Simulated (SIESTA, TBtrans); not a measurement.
## Transport through 13 atomic layers of GaAs(001), As-terminated, between Ag(100) leads (relaxed at zero bias, lead layers held)

Aim: how much does the transmission of 13 atomic layers of GaAs(001), As-terminated, between Ag(100) leads (relaxed at zero bias, lead layers held) hang on the level of theory, and what does each level cost? The current runs along the third cell vector; the first and last atoms are layers of the leads.

Main program and level: SIESTA 5.4.2 and TBtrans 5.4.2; PBE, numerical atomic orbitals (DZP), PseudoDojo norm-conserving files converted to PSML; other levels are named step by step, in the first sound run; inputs show where later runs differ.

**1. The structure**

The cell holds 39 atoms: 26 Ag, 7 As and 6 Ga. Cell: a = 4.150 Å, b = 4.150 Å, c = 45.346 Å, α = 90.0°, β = 90.0°, γ = 90.0°. Regions: left electrode layer, 8 atoms (8 Ag); scattering region, 23 atoms (10 Ag, 7 As and 6 Ga); right electrode layer, 8 atoms (8 Ag). The structure's axis is c.

**2. Relaxing the channel**

Contact distances set the coupling to the leads, so they are relaxed before any transport step; the lead layers are held so that they stay copies of the electrode cell.

File RELAX.fdf:

```
SystemLabel RELAX
NumberOfAtoms 39
NumberOfSpecies 3
%block ChemicalSpeciesLabel
  1 47 Ag
  2 33 As
  3 31 Ga
%endblock ChemicalSpeciesLabel
LatticeConstant 1.0 Ang
%block LatticeVectors
  4.150000 0.000000 0.000000
  0.000000 4.150000 0.000000
  0.000000 0.000000 45.345994
%endblock LatticeVectors
AtomicCoordinatesFormat Ang
%block AtomicCoordinatesAndAtomicSpecies
  0.000000 0.000000 1.037500 1
  2.075000 2.075000 1.037500 1
  2.075000 0.000000 3.112500 1
  0.000000 2.075000 3.112500 1
  0.000000 0.000000 5.187500 1
  2.075000 2.075000 5.187500 1
  2.075000 0.000000 7.262500 1
  0.000000 2.075000 7.262500 1
  0.000000 0.000000 9.337500 1
  2.075000 2.075000 9.337500 1
  2.075000 0.000000 11.412500 1
  0.000000 2.075000 11.412500 1
  0.000000 0.000000 13.171129 2
  2.075000 0.000000 14.581857 3
  2.075000 2.075000 15.992585 2
  0.000000 2.075000 17.403313 3
  0.000000 0.000000 18.814041 2
  2.075000 0.000000 20.224769 3
  2.075000 2.075000 21.635497 2
  0.000000 2.075000 23.046225 3
  0.000000 0.000000 24.456953 2
  2.075000 0.000000 25.867682 3
  2.075000 2.075000 27.278410 2
  0.000000 2.075000 28.689138 3
  0.000000 0.000000 30.099866 2
  2.075000 0.000000 31.858494 1
  0.000000 2.075000 31.858494 1
  0.000000 0.000000 33.933494 1
  2.075000 2.075000 33.933494 1
  2.075000 0.000000 36.008494 1
  0.000000 2.075000 36.008494 1
  0.000000 0.000000 38.083494 1
  2.075000 2.075000 38.083494 1
  2.075000 0.000000 40.158494 1
  0.000000 2.075000 40.158494 1
  0.000000 0.000000 42.233494 1
  2.075000 2.075000 42.233494 1
  2.075000 0.000000 44.308494 1
  0.000000 2.075000 44.308494 1
%endblock AtomicCoordinatesAndAtomicSpecies
XC.Functional GGA
XC.Authors PBE
PAO.BasisSize DZP
PAO.EnergyShift 0.01 Ry
PAO.SplitNorm 0.15
Mesh.Cutoff 200 Ry
ElectronicTemperature 1200 K
Spin non-polarized
MaxSCFIterations 100
SCF.MustConverge false
SCF.DM.Tolerance 0.001
SCF.H.Tolerance 0.01 eV
SCF.Mixer.Method Pulay
SCF.Mixer.Weight 0.1
SCF.Mixer.History 8
WriteMullikenPop 1
%block kgrid.MonkhorstPack
  3 0 0 0.0
  0 3 0 0.0
  0 0 1 0.0
%endblock kgrid.MonkhorstPack
MD.TypeOfRun Broyden
MD.Steps 14
MD.MaxForceTol 0.1 eV/Ang
MD.MaxDispl 0.15 Ang
Geometry.Must.Converge false
WriteForces true
WriteMDXmol true
%block Geometry.Constraints
  atom [1 -- 8]
  atom [32 -- 39]
%endblock Geometry.Constraints
```

Run with:

```console
> OMP_NUM_THREADS=1 mpirun -n 4 siesta RELAX.fdf > relax.out
```

Log:

```text
[set-up: chosen lines alone; mixer, timer, moment and ruler lines and repeats of a warning are left out throughout]
                           *  WELCOME TO SIESTA  *
reinit: Reading from file RELAX.fdf
reinit: System Label: RELAX
Semicore shell(s) with  8 electrons included in the valence for Ag
Semicore shell(s) with 10 electrons included in the valence for As
Semicore shell(s) with 10 electrons included in the valence for Ga
%block PAO.Basis                 # Define Basis set
# WARNING: This information might be incomplete!
Ag                    5                    # Species label, number of l-shells
 n=4   0   1                         # n, l, Nzeta
   2.481
   1.000
 n=5   0   2                         # n, l, Nzeta
   6.899      5.057
   1.000      1.000
 n=4   1   1                         # n, l, Nzeta
   2.799
   1.000
 n=5   1   1                         # n, l, Nzeta
   6.899
   1.000
 n=4   2   2                         # n, l, Nzeta
   4.369      2.859
   1.000      1.000
As                    4                    # Species label, number of l-shells
 n=4   0   2                         # n, l, Nzeta
   4.878      3.442
   1.000      1.000
 n=4   1   2                         # n, l, Nzeta
   6.330      4.543
   1.000      1.000
 n=3   2   1                         # n, l, Nzeta
   2.547
   1.000
 n=4   2   1                         # n, l, Nzeta
   6.330
   1.000
Ga                    4                    # Species label, number of l-shells
 n=4   0   2                         # n, l, Nzeta
   5.761      4.135
   1.000      1.000
 n=4   1   2                         # n, l, Nzeta
   7.969      5.866
   1.000      1.000
 n=3   2   1                         # n, l, Nzeta
   3.094
   1.000
 n=4   2   1                         # n, l, Nzeta
   7.969
   1.000
%endblock PAO.Basis
siesta: System type = bulk
initatomlists: Number of atoms, orbitals, and projectors:     39   728   702
redata: Spin configuration                          = none
redata: Mesh Cutoff                                 =   200.0000 Ry
redata: Max. number of SCF Iter                     =      100
Total number of electrons:   677.000000
siesta: k-grid: Number of k-points = 5
  [ 1 -- 8 ]
  [ 32 -- 39 ]
                        Begin Broyden opt. move =      0
Attempting to read DM from file... Failed...
InitMesh: MESH = 36 x 36 x 400 = 518400
InitMesh: Mesh cutoff (required, used) =   200.000   207.975 Ry
[...]
iscf     Eharris(eV)        E_KS(eV)     FreeEng(eV)     dDmax    Ef(eV) dHmax(eV)
   scf:    1  -135412.720809  -140029.103246  -140029.838284  1.352979 -1.224660328.080897
   scf:    2  1168613.772328   276498.360941   276497.291966 58.936592 -1.984289**********
   scf:    3  -122736.557812  -140800.275300  -140801.255364 59.359955 -1.683931248.107482
   scf:    4  -142289.107046  -142257.987557  -142258.539319  0.502187 -2.061091 24.463661
   scf:    5  -142282.185626  -142284.552269  -142285.135241  0.169527 -2.160243 11.113012
   scf:    6  -142037.171090  -142213.003084  -142213.518218  0.211608 -2.268552 71.790988
   scf:    7  -142306.701765  -142306.820092  -142307.361955  0.122153 -2.316933  9.276981
   scf:    8  -142319.983532  -142317.555300  -142318.104000  0.215224 -2.483135 10.750419
   scf:    9  -142319.102039  -142319.080917  -142319.630155  0.107726 -2.590838  8.990538
   scf:   10  -142319.848693  -142319.611728  -142320.159722  0.007404 -2.598651  7.193262
   scf:   11  -142316.562740  -142319.845382  -142320.392292  0.036333 -2.734189  6.683476
   scf:   12  -142320.751411  -142320.648885  -142321.196510  0.012669 -2.698630  0.957962
[... 60 or more further cycles, with the geometry moves between them ...]
   scf:    3  -153103.141789  -142281.418603  -142281.866298 91.203320 -2.635438 41.995845
   scf:    4  -142255.033426  -142297.587281  -142298.087196  0.061206 -2.690917 36.350578
   scf:    5  -142318.486251  -142320.337420  -142320.864038  0.034499 -2.703801  4.382828
   scf:    6  -142320.605883  -142320.637173  -142321.176268  0.012119 -2.706499  2.248166
   scf:    7  -142320.782354  -142320.738684  -142321.279838  0.003113 -2.713317  2.162063
   scf:    8  -142320.785303  -142320.767723  -142321.309775  0.001866 -2.717677  1.939135
   scf:    9  -142320.833477  -142320.805260  -142321.347977  0.002030 -2.725444  1.205612
   scf:   10  -142320.834582  -142320.824483  -142321.367621  0.001640 -2.732640  0.469302
   scf:   11  -142320.828947  -142320.827901  -142321.371104  0.000762 -2.735922  0.099387
   scf:   12  -142320.828223  -142320.828117  -142321.371437  0.000708 -2.736354  0.056859
   scf:   13  -142320.828160  -142320.828153  -142321.371508  0.000376 -2.736686  0.018998
   scf:   14  -142320.828194  -142320.828176  -142321.371525  0.000225 -2.736762  0.009851
SCF Convergence by DM+H criterion
max |DM_out - DM_in|         :     0.0002247206
max |H_out - H_in|      (eV) :     0.0098509039
SCF cycle converged after 14 iterations
[...]
siesta: E_KS(eV) =          -142320.8282
[...]
Max    0.086355    constrained
[...]
outcoor: Relaxed atomic coordinates (Ang):
[...]
siesta: Final energy (eV):
siesta:  Band Struct. =  -20170.632812
siesta:       Kinetic =   62268.611909
siesta:       Hartree =  204917.287546
siesta:         Edftu =       0.000000
siesta:       Eso     =       0.000000
siesta:    Ext. field =       0.000000
siesta:         Exch. =  -23020.640338
siesta:         Corr. =   -1306.422627
siesta:     Bulk bias =       0.000000
siesta:   Exch.-corr. =  -24327.062966
siesta:  Ion-electron = -473302.794097
siesta:       Ion-ion =   88123.129433
siesta:       Ekinion =       0.000000
siesta: D3 dispersion =       0.000000
siesta:         Total = -142320.828176
siesta:         Fermi =      -2.736762
[...]
WARNING: BASIS_ENTHALPY and BASIS_HARRIS_ENTHALPY files are deprecated. They will be removed in future releases.
[...]
Job completed
Job completed
```

It took 5.7 min on 4 MPI ranks of Arm Neoverse V1, shared host; peak memory 1.1 GiB.

Step by step:

```
step  energy less that of the first step (eV)
   1                                   0.0000
   2                                  -0.0224
   3                                  -0.1245
   4                                  -0.1290
```

The atoms that moved most (Å):

```
atom     dx     dy      dz  length
Ag27  0.000  0.000   0.149   0.149
Ag11  0.000  0.000  -0.146   0.146
Ag12  0.000  0.000   0.091   0.091
Ag26  0.000  0.000  -0.089   0.089
Ga14  0.000  0.000   0.055   0.055
Ga24  0.000  0.000  -0.053   0.053
As13  0.000  0.000   0.035   0.035
As15  0.000  0.000   0.033   0.033
```

Final coordinates:

```cif
data_structure
_symmetry_space_group_name_H-M 'P 1'
_symmetry_Int_Tables_number 1
_cell_length_a 4.1500
_cell_length_b 4.1500
_cell_length_c 45.3460
_cell_angle_alpha 90.000
_cell_angle_beta 90.000
_cell_angle_gamma 90.000
_cell_volume 780.97
loop_
_atom_site_label
_atom_site_type_symbol
_atom_site_fract_x
_atom_site_fract_y
_atom_site_fract_z
_atom_site_occupancy
Ag1 Ag 0.00000 0.00000 0.02288 1
Ag2 Ag 0.50000 0.50000 0.02288 1
Ag3 Ag 0.50000 0.00000 0.06864 1
Ag4 Ag 0.00000 0.50000 0.06864 1
Ag5 Ag 0.00000 0.00000 0.11440 1
Ag6 Ag 0.50000 0.50000 0.11440 1
Ag7 Ag 0.50000 0.00000 0.16016 1
Ag8 Ag 0.00000 0.50000 0.16016 1
Ag9 Ag 0.00000 0.00000 0.20548 1
Ag10 Ag 0.50000 0.50000 0.20530 1
Ag11 Ag 0.50000 0.00000 0.24845 1
Ag12 Ag 0.00000 0.50000 0.25369 1
As13 As 0.00000 0.00000 0.29122 1
Ga14 Ga 0.50000 0.00000 0.32279 1
As15 As 0.50000 0.50000 0.35341 1
Ga16 Ga 0.00000 0.50000 0.38411 1
As17 As 0.00000 0.00000 0.41498 1
Ga18 Ga 0.50000 0.00000 0.44602 1
As19 As 0.50000 0.50000 0.47707 1
Ga20 Ga 0.00000 0.50000 0.50814 1
As21 As 0.00000 0.00000 0.53920 1
Ga22 Ga 0.50000 0.00000 0.57010 1
As23 As 0.50000 0.50000 0.60085 1
Ga24 Ga 0.00000 0.50000 0.63150 1
As25 As 0.00000 0.00000 0.66315 1
Ag26 Ag 0.50000 0.00000 0.70060 1
Ag27 Ag 0.00000 0.50000 0.70585 1
Ag28 Ag 0.00000 0.00000 0.74885 1
Ag29 Ag 0.50000 0.50000 0.74903 1
Ag30 Ag 0.50000 0.00000 0.79428 1
Ag31 Ag 0.00000 0.50000 0.79440 1
Ag32 Ag 0.00000 0.00000 0.83984 1
Ag33 Ag 0.50000 0.50000 0.83984 1
Ag34 Ag 0.50000 0.00000 0.88560 1
Ag35 Ag 0.00000 0.50000 0.88560 1
Ag36 Ag 0.00000 0.00000 0.93136 1
Ag37 Ag 0.50000 0.50000 0.93136 1
Ag38 Ag 0.50000 0.00000 0.97712 1
Ag39 Ag 0.00000 0.50000 0.97712 1
```

This step gave:

```yaml
free_energy: -142321.3715 eV
fermi_energy: -2.737 eV
orbitals: 728
largest_force_component_on_a_free_atom: 0.08636 eV/Å
geometry_steps: 5
```

The path lists 4 of the run's 5 geometries; the energy of the last one is missing from the table. From the first geometry to the last the energy changes by -0.156 eV.

**3. Bulk run of the lead**

This step: PBE, numerical atomic orbitals (DZP), PseudoDojo norm-conserving files converted to PSML; periodic bulk run (SIESTA 5.4.2).

System of this step: principal layer of the lead. The cell holds 8 atoms: 8 Ag. Its edges and angles: a = 4.150 Å, b = 4.150 Å, c = 8.300 Å, α = 90.0°, β = 90.0°, γ = 90.0°. The structure's axis is c.

The half-infinite leads enter through self-energies, which come from the Hamiltonian of one bulk principal layer. This run also gives the lead's Fermi level, to which the junction is matched.

File ELEC.fdf:

```
SystemLabel ELEC
NumberOfAtoms 8
NumberOfSpecies 3
%block ChemicalSpeciesLabel
  1 47 Ag
  2 33 As
  3 31 Ga
%endblock ChemicalSpeciesLabel
LatticeConstant 1.0 Ang
%block LatticeVectors
  4.150000 0.000000 0.000000
  0.000000 4.150000 0.000000
  0.000000 0.000000 8.300000
%endblock LatticeVectors
AtomicCoordinatesFormat Ang
%block AtomicCoordinatesAndAtomicSpecies
  0.000000 0.000000 1.037500 1
  2.075000 2.075000 1.037500 1
  2.075000 0.000000 3.112500 1
  0.000000 2.075000 3.112500 1
  0.000000 0.000000 5.187500 1
  2.075000 2.075000 5.187500 1
  2.075000 0.000000 7.262500 1
  0.000000 2.075000 7.262500 1
%endblock AtomicCoordinatesAndAtomicSpecies
XC.Functional GGA
XC.Authors PBE
PAO.BasisSize DZP
PAO.EnergyShift 0.01 Ry
PAO.SplitNorm 0.15
Mesh.Cutoff 300 Ry
ElectronicTemperature 300 K
Spin non-polarized
MaxSCFIterations 200
SCF.MustConverge true
SCF.DM.Tolerance 0.0001
SCF.H.Tolerance 0.001 eV
SCF.Mixer.Method Pulay
SCF.Mixer.Weight 0.05
SCF.Mixer.History 10
WriteMullikenPop 1
%block kgrid.MonkhorstPack
  6 0 0 0.0
  0 6 0 0.0
  0 0 12 0.0
%endblock kgrid.MonkhorstPack
Diag.ParallelOverK true
TS.HS.Save true
TS.DE.Save true
```

Run with:

```console
> OMP_NUM_THREADS=1 mpirun -n 4 siesta ELEC.fdf > periodic.lead.out
```

Log:

```text
[set-up: chosen lines alone; mixer, timer, moment and ruler lines and repeats of a warning are left out throughout]
                           *  WELCOME TO SIESTA  *
reinit: Reading from file ELEC.fdf
reinit: System Label: ELEC
Semicore shell(s) with  8 electrons included in the valence for Ag
Semicore shell(s) with 10 electrons included in the valence for As
Semicore shell(s) with 10 electrons included in the valence for Ga
%block PAO.Basis                 # Define Basis set
# WARNING: This information might be incomplete!
Ag                    5                    # Species label, number of l-shells
 n=4   0   1                         # n, l, Nzeta
   2.481
   1.000
 n=5   0   2                         # n, l, Nzeta
   6.899      5.057
   1.000      1.000
 n=4   1   1                         # n, l, Nzeta
   2.799
   1.000
 n=5   1   1                         # n, l, Nzeta
   6.899
   1.000
 n=4   2   2                         # n, l, Nzeta
   4.369      2.859
   1.000      1.000
As                    4                    # Species label, number of l-shells
 n=4   0   2                         # n, l, Nzeta
   4.878      3.442
   1.000      1.000
 n=4   1   2                         # n, l, Nzeta
   6.330      4.543
   1.000      1.000
 n=3   2   1                         # n, l, Nzeta
   2.547
   1.000
 n=4   2   1                         # n, l, Nzeta
   6.330
   1.000
Ga                    4                    # Species label, number of l-shells
 n=4   0   2                         # n, l, Nzeta
   5.761      4.135
   1.000      1.000
 n=4   1   2                         # n, l, Nzeta
   7.969      5.866
   1.000      1.000
 n=3   2   1                         # n, l, Nzeta
   3.094
   1.000
 n=4   2   1                         # n, l, Nzeta
   7.969
   1.000
%endblock PAO.Basis
siesta: System type = bulk
initatomlists: Number of atoms, orbitals, and projectors:      8   152   144
redata: Spin configuration                          = none
redata: Mesh Cutoff                                 =   300.0000 Ry
redata: Max. number of SCF Iter                     =      200
Total number of electrons:   152.000000
siesta: k-grid: Number of k-points = 240
Attempting to read DM from file... Failed...
InitMesh: MESH = 48 x 48 x 90 = 207360
InitMesh: Mesh cutoff (required, used) =   300.000   324.961 Ry
[...]
iscf     Eharris(eV)        E_KS(eV)     FreeEng(eV)     dDmax    Ef(eV) dHmax(eV)
   scf:    1   -33626.765966   -33702.367965   -33702.377704  1.337438 -0.231572 13.179161
   scf:    2   -33720.193649   -33711.501987   -33711.512047  0.179377 -0.526206 11.363731
   scf:    3   -33748.043763   -33737.054961   -33737.061455  0.850529 -1.933627  0.555335
   scf:    4   -33736.408120   -33736.864621   -33736.870431  0.087527 -2.103785  1.002022
   scf:    5   -33737.217442   -33737.090571   -33737.097038  0.108393 -2.141066  0.178286
   scf:    6   -33737.091818   -33737.094392   -33737.100808  0.011917 -2.100508  0.074583
   scf:    7   -33737.095800   -33737.095522   -33737.101974  0.007305 -2.106330  0.007786
mix: Pulay -- inversion failed, > SVD [rank/size] 3 / 6
   scf:    8   -33737.095524   -33737.095523   -33737.101975  0.000057 -2.106058  0.007202
   scf:    9   -33737.095532   -33737.095528   -33737.101979  0.000145 -2.106015  0.005878
   scf:   10   -33737.095534   -33737.095531   -33737.101982  0.000119 -2.105980  0.004802
   scf:   11   -33737.095535   -33737.095533   -33737.101983  0.000097 -2.105953  0.003923
   scf:   12   -33737.095536   -33737.095535   -33737.101985  0.000100 -2.105977  0.003268
   scf:   13   -33737.095541   -33737.095539   -33737.101987  0.000335 -2.105829  0.000022
   scf:   14   -33737.095539   -33737.095539   -33737.101987  0.000000 -2.105829  0.000021
SCF Convergence by DM+H criterion
max |DM_out - DM_in|         :     0.0000002941
max |H_out - H_in|      (eV) :     0.0000211428
SCF cycle converged after 14 iterations
[...]
siesta: E_KS(eV) =           -33737.0955
[...]
Max    0.000479    constrained
[...]
siesta: Final energy (eV):
siesta:  Band Struct. =   -4818.943454
siesta:       Kinetic =   11528.622797
siesta:       Hartree =    7948.866836
siesta:         Edftu =       0.000000
siesta:       Eso     =       0.000000
siesta:    Ext. field =       0.000000
siesta:         Exch. =   -4763.548441
siesta:         Corr. =    -275.729129
siesta:     Bulk bias =       0.000000
siesta:   Exch.-corr. =   -5039.277570
siesta:  Ion-electron =  -28027.602796
siesta:       Ion-ion =  -20147.704805
siesta:       Ekinion =       0.000000
siesta: D3 dispersion =       0.000000
siesta:         Total =  -33737.095539
siesta:         Fermi =      -2.105829
[...]
WARNING: BASIS_ENTHALPY and BASIS_HARRIS_ENTHALPY files are deprecated. They will be removed in future releases.
[...]
Mulliken Atomic Populations:
Atom #   charge [q] valence [e]  Species
     1    -0.000000   19.000000  Ag
     2     0.000000   19.000000  Ag
     3    -0.000000   19.000000  Ag
     4     0.000000   19.000000  Ag
     5    -0.000000   19.000000  Ag
     6     0.000000   19.000000  Ag
     7    -0.000000   19.000000  Ag
     8     0.000000   19.000000  Ag
--------------------
 Total    -0.000000
[...]
Job completed
Job completed
```

It took 26 s on 4 MPI ranks; peak memory 0.83 GiB.

This step gave:

* free energy: -33737.1020 eV
* Fermi energy: -2.106 eV
* orbitals: 152
* largest coupling past the next principal layer: 0 eV

SIESTA lists orbital radii in bohr. The longest on the lead's atoms, 6.90 bohr, is 3.65 Å, so two such orbitals overlap up to 7.30 Å; the nearest atoms of layers two apart are 10.58 Å apart. The projectors of the pseudopotentials let the Hamiltonian reach a little farther than the overlap.

The open system couples each principal layer to its neighbours alone. The stored Hamiltonian has no element past the next layer.

(Continued in part 2 of 3.)

[Logs are printed without paths, hosts, clocks, repeated set-up lines and the standing remarks that a program may print on its own settings, such as how far it seeks lower states.]

[Hosts, paths, dates, database ids (printed as entryN), source tags and the programs' standing remarks are cut or masked in the printed files.]

[The hand estimate by Mott's formula is printed only where it lies within 25 % of the full integral.]
